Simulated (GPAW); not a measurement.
# Collinear magnetic orders of 1 ML Co on Ta(110), 3 substrate layers with GPAW, part 2 of 2

Wanted: the moments of 1 ML Co on Ta(110), 3 substrate layers and the energy of each order that was tried.

GPAW 26.7.0; PBE; plane waves with GPAW's PAW setups, scalar-relativistic.

So far, largest spin moment in the augmentation sphere (μB): step 2 (order 1, typed as ferro +) 1.63; step 3 (order 2, typed as antiferro q=(1/2,1/2,0) +-) 1.46.

## 4. Order 3, typed as antiferro q=(0,1/2,0) +-

An opposed order shows whether the pairs that it reverses prefer unlike signs.

The cell is doubled to 8 atoms to hold this order. Its mesh is chosen so that both cells sample the same points.

Contents of order3.py:

```python
import json
import numpy as np
from ase import Atoms
from ase.parallel import paropen, parprint
from gpaw import GPAW

atoms = Atoms(['Ta', 'Ta', 'Ta', 'Ta', 'Ta', 'Ta', 'Co', 'Co'],
    cell=[[1.65128, -2.335263, 0.0],
         [3.30256, 4.670526, 0.0],
         [0.0, 0.0, 20.781436]],
    scaled_positions=[[0.0, 0.0, 0.336839],
         [0.0, 0.5, 0.336839],
         [0.5, 0.25, 0.449212],
         [0.5, 0.75, 0.449212],
         [0.0, 0.0, 0.561584],
         [0.0, 0.5, 0.561584],
         [0.5, 0.25, 0.663161],
         [0.5, 0.75, 0.663161]],
    pbc=True,
    magmoms=[0.0, 0.0, 0.0, 0.0, 0.0, 0.0, 2.0, -2.0])
atoms.calc = GPAW(mode={'name': 'pw', 'ecut': 500},
    xc='PBE',
    kpts={'size': (12, 6, 1), 'gamma': True},
    occupations={'name': 'fermi-dirac', 'width': 0.05},
    convergence={'density': 1e-05, 'energy': 1e-05},
    maxiter=250,
    symmetry={'tolerance': 1e-4},
    txt='order3.txt')
e = atoms.get_potential_energy(force_consistent=True)
res = {'free_energy': e, 'energy_sigma0': atoms.get_potential_energy(), 'fermi_energy': atoms.calc.get_fermi_level()}
res['moments'] = atoms.get_magnetic_moments().tolist()
res['total'] = atoms.get_magnetic_moment()
parprint('site moments (muB):', np.round(res['moments'], 3))
parprint(f"total moment: {res['total']:.3f} muB")
parprint(f'free energy: {e:.6f} eV')
atoms.calc.write('order3.gpw')
with paropen('results.json', 'w') as f:
    json.dump(res, f)
```

Launch:

```console
> OMP_NUM_THREADS=1 mpirun -n 4 gpaw python order3.py > order3.log
```

Numbers of over 12 decimals in the logs are rounded to 6 here.

The log of the run:

```text
site moments (muB): [-0.    -0.    -0.004  0.004  0.     0.     1.549 -1.549]
total moment: -0.000 muB
free energy: -70.557320 eV

--- order3.txt ---
Input parameters:
  mode=PW(ecut=500),
  convergence={'density': 1e-05, 'energy': 1e-05},
  kpts=MonkhorstPack(size=(12, 6, 1), gamma=True),
  maxiter=250,
  occupations=Occupations(name='fermi-dirac', width=0.05),
  symmetry=Symmetry(tolerance=0.0001),
[...]
|         41 |         1.417 |     1.000 |         1.417 |     1.000 |
[...]
|         51 |         2.951 |     0.000 |         2.951 |     0.000 |
|         52 |         3.110 |     0.000 |         3.110 |     0.000 |
|         53 |         3.415 |     0.000 |         3.415 |     0.000 |
|        ... |               |           |               |           |
|         61 |         6.110 |     0.000 |         6.110 |     0.000 |

No gap
No difference between direct/indirect transitions

[key lines of the parts left out:]
Free energy:     -70.557320
Converged in 30 steps
dipole moment: (-23.737962, -33.570531, 0.142217)  # |e|*Ang
Fermi level: 2.297
```

Wall time 9.1 min (4 MPI ranks of Arm Neoverse V1, shared host); peak memory 1.9 GiB.

Spin moment in the augmentation sphere by atom:

```csv
atom,spin moment in the augmentation sphere (μB)
Ta1,0.00
Ta2,0.00
Ta3,0.00
Ta4,0.00
Ta5,0.00
Ta6,0.00
Co7,1.55
Co8,-1.55
```

Numbers from this step:

```
magnetization : 0 μB
final state   : antiferromagnetic
```

It lies 69.2 meV a seeded atom over the first start, and its largest moment is 1.55 μB against 1.63 μB.

## 5. Order 4, typed as no spin polarisation

A run without seeds gives the energy of the state without moments.

Contents of nospin.py:

```python
import json
import numpy as np
from ase import Atoms
from ase.parallel import paropen, parprint
from gpaw import GPAW

atoms = Atoms(['Ta', 'Ta', 'Ta', 'Co'],
    cell=[[1.65128, -2.335263, 0.0],
         [1.65128, 2.335263, 0.0],
         [0.0, 0.0, 20.781436]],
    scaled_positions=[[0.0, 0.0, 0.336839],
         [0.5, 0.5, 0.449212],
         [0.0, 0.0, 0.561584],
         [0.5, 0.5, 0.663161]],
    pbc=True)
atoms.calc = GPAW(mode={'name': 'pw', 'ecut': 500},
    xc='PBE',
    kpts={'size': (12, 12, 1), 'gamma': True},
    occupations={'name': 'fermi-dirac', 'width': 0.05},
    convergence={'density': 1e-05, 'energy': 1e-05},
    maxiter=250,
    symmetry={'tolerance': 1e-4},
    txt='nospin.txt')
e = atoms.get_potential_energy(force_consistent=True)
res = {'free_energy': e, 'energy_sigma0': atoms.get_potential_energy(), 'fermi_energy': atoms.calc.get_fermi_level()}
parprint(f'free energy: {e:.6f} eV')
atoms.calc.write('nospin.gpw')
with paropen('results.json', 'w') as f:
    json.dump(res, f)
```

Launch:

```console
> OMP_NUM_THREADS=1 mpirun -n 4 gpaw python nospin.py > nospin.log
```

The log of the run:

```text
free energy: -35.113659 eV

--- nospin.txt ---
Input parameters:
  mode=PW(ecut=500),
  convergence={'density': 1e-05, 'energy': 1e-05},
  kpts=MonkhorstPack(size=(12, 12, 1), gamma=True),
  maxiter=250,
  occupations=Occupations(name='fermi-dirac', width=0.05),
  symmetry=Symmetry(tolerance=0.0001),
  xc=XC(name='PBE')

Diagonalizing LCAO Hamiltonian
Converting LCAO to pw mode

           Co

       Ta

           Ta

[...]
|          0 |       -65.229 |     2.000 |
|        ... |               |           |
|         16 |         0.559 |     2.000 |
|         17 |         0.972 |     2.000 |
|         18 |         1.329 |     2.000 |
|         19 |         1.560 |     2.000 |
[...]
|         29 |         5.375 |     0.000 |
|         30 |         5.568 |     0.000 |
|         31 |         5.575 |     0.000 |
|         32 |         5.778 |     0.000 |

No gap
No difference between direct/indirect transitions

[key lines of the parts left out:]
Free energy:     -35.113659
Converged in 21 steps
dipole moment: (-23.741679, -0.000000, 0.053062)  # |e|*Ang
Fermi level: 2.197
```

Run time: 53 s. Hardware: 4 MPI ranks; peak memory 0.89 GiB; 3.5 min of CPU time.

This step gave:

- final state: non-magnetic (no spin polarisation)

It lies 234 meV a seeded atom over the first start.

## 6. Energies of the orders

These are free energies at a smearing of 0.05 eV, so its entropy term is in the differences. They are divided by the number of seeded atoms, so that cells of unlike size compare. Wavevectors q in the names are fractions of the reciprocal vectors of the first run's cell.

Orders:

```
                     start        final state  typed order kept  energy over the lowest (meV a seeded atom)  largest site moment (μB)  net moment (μB a primitive cell)  mesh matched  CPU time (s)
                   ferro +      ferromagnetic               yes                                           0                     1.635                             1.532           yes         535.5
antiferro q=(1/2,1/2,0) +-  antiferromagnetic               yes                                       105.6                      1.46                                 0           yes          3388
  antiferro q=(0,1/2,0) +-  antiferromagnetic               yes                                       69.19                     1.549                                 0           yes          2191
      no spin polarisation       non-magnetic                 -                                       234.2                         0                                 0           yes         211.5
```

## 7. Summary of results

| Quantity | Value |
| --- | --- |
| lowest state found | ferromagnetic (typed ferro +) |
| largest site moment | 1.63 μB |
| next state | antiferromagnetic, 69.2 meV a seeded atom higher |
| energy gained by spin polarisation | 234 meV a seeded atom |

**Reading.** The lowest state found is ferromagnetic, reached from the start ferro +, with moments up to 1.63 μB. The next state costs 69 meV a seeded atom. This is the lowest of 4 finished starts, no proof of the ground state.

[Logs and program files are shortened in this print: banners, set-up blocks, solver, clock and traceback lines can be left out without a mark of their own.]

[Logs are printed without paths, hosts, clocks, repeated set-up lines and the standing remarks that a program may print on its own settings, such as how far it seeks lower states.]

[Hosts, paths, dates, database ids (printed as entryN), source tags and the programs' standing remarks are cut or masked in the printed files.]

[Where a cell is said to come from a database of computed structures, the database is the Materials Project.]
